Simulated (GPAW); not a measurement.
An input for GPAW 26.7.0 (KBr (honeycomb monolayer)):

```python
import json
import numpy as np
from gpaw.mpi import world
from gpaw.response.g0w0 import G0W0

gw = G0W0('full.gpw',
    filename='gw',
    kpts=[0, 4],
    bands=(6, 10),
    ecut=24,
    nbands=77,
    truncation='2D',
    integrate_gamma='sphere',
    q0_correction=True,
    frequencies={'type': 'nonlinear', 'domega0': 0.15, 'omega2': 15.0},
    eta=0.1,
    nblocksmax=True)
gw.calculate()
res = {mode: {k: v for k, v in r.items() if k != 'sigma_eskwn'}
       for mode, r in gw.all_results.items()}

if world.rank == 0:
    with open('result.json', 'w') as f:
        json.dump(res, f, default=lambda x: x.tolist())
```

```sh
mpirun -n 8 gpaw python run.py
```

The stored states that it reads are on a 6×6×1 mesh. The cell holds 2 atoms: 1 K and 1 Br. Its edges and angles: a = 5.429 Å, b = 5.429 Å, c = 11.400 Å, α = 90.0°, β = 90.0°, γ = 120.0°. Vacuum lies along c.

Question: Estimate wall time and host memory on 8 MPI ranks of Arm Neoverse N1, shared host.

It took 57 s; on shared hardware allow 28 s to 1.9 min. Peak host memory was 3.2 GiB.

The screening grows as filled bands × empty bands × pairs of k points, times the square of the screening basis for the matrix.

[Paths, hosts, dates, memory and timing lines, banners, echoed tables and standing remarks are left out of the program output.]

[Logs are printed without paths, hosts, clocks, repeated set-up lines and the standing remarks that a program may print on its own settings, such as how far it seeks lower states.]

[Runs of the session that timed out or met a known fault of the program may be left out.]

[Hosts, paths, dates, database ids (printed as entryN), source tags and the programs' standing remarks are cut or masked in the printed files.]
